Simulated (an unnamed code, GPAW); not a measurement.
# 2H-WOS monolayer: dipole along the normal against field, fitted and tested on a withheld row

System: 2H-WOS monolayer, 1 S, 1 W and 1 O in the cell. Cell as run: a = 3.005, b = 3.005, c = 16.800 Å, angles 90.0, 90.0, 120.0°, 3 atoms.

Method: unnamed-code plane waves; layer without images along its normal, relaxation of atoms and in-plane cell; induced dipole against applied field (GPAW 26.7.0 and the unnamed code). Settings shared by all rows: cutoff 500 eV. The levels nearest the Fermi level on the mesh lie 1.54 eV apart, so the slab is gapped there: the smearing puts the Fermi level inside the gap, and from either face the ionisation energy is the work function plus 0.76 eV. Both are Kohn-Sham levels on the mesh, and semilocal gaps are too small, so the affinity tends to come out too large and the ionisation energy too small. The layer's cell and atoms come from the relaxation; spin-orbit coupling and temperature are left out.

Computed values, one withheld:

| field (V/Å) | dipole along the normal (e·Å) |
| --- | --- |
| -0.2 | -0.10731 |
| -0.1 | -0.08880 |
| -0.05 | -0.07954 |
| 0 | -0.07013 |
| 0.05 | ? |
| 0.1 | -0.05171 |
| 0.2 | -0.03312 |
| 0.3 | -0.01450 |

**Question.** Fit the rows given and predict the dipole along the normal at field = 0.05 V/Å.

**Law.** In a weak field the induced dipole is proportional to the field, so the points should lie on a straight line whose intercept is the permanent dipole. In symbols, p = c0 + c1 F, with dipole along the normal in e·Å.

**Fit.** Least squares on 7 rows: the means are 0.0357143 for F and -0.0635871 for the value; the sums about the means are Sxx = 0.183571 and Sxy = 0.0340708. So c1 = Sxy/Sxx = 0.1856 and c0 = -0.0635871 − c1 × 0.0357143 = -0.0702157.

| field (V/Å) | computed | fit | computed − fit |
| --- | --- | --- | --- |
| -0.2 | -0.10731 | -0.107336 | 0.000026 |
| -0.1 | -0.08880 | -0.088776 | -0.000024 |
| -0.05 | -0.07954 | -0.079496 | -0.000044 |
| 0 | -0.07013 | -0.070216 | 0.000086 |
| 0.1 | -0.05171 | -0.051656 | -0.000054 |
| 0.2 | -0.03312 | -0.033096 | -0.000024 |
| 0.3 | -0.01450 | -0.014536 | 0.000036 |

The slope, 0.186 e Å²/V, is the response of the cell; times 14.40 eV Å it is a polarisability volume α of 2.67 Å³. Over the cell's area of 7.822 Å², 4πα/A = 4.29 Å, which in a slab model is d (1 − 1/ε).

**Prediction.** At field = 0.05 V/Å the law predicts -0.060936 e·Å. The computed value is -0.06099 e·Å, 0.000054 below the prediction (0.1 % of it). The row lies between fitted rows, so this is an interpolation. The miss is about equal to the rms residual of the fit, 0.000047.

Wall times in the study that this comes from, which may hold more runs than are used here (GPAW, whole script, PBE, WSO, 3 atoms, k-mesh 12×12, cutoff 500 eV): 8 runs, 27 to 95 s each, on 1 thread of Intel Xeon Platinum 8259CL at 2.50GHz (Skylake/Cascade Lake), shared host.

[Hosts, paths, dates, database ids (printed as entryN), source tags and the programs' standing remarks are cut or masked in the printed files.]
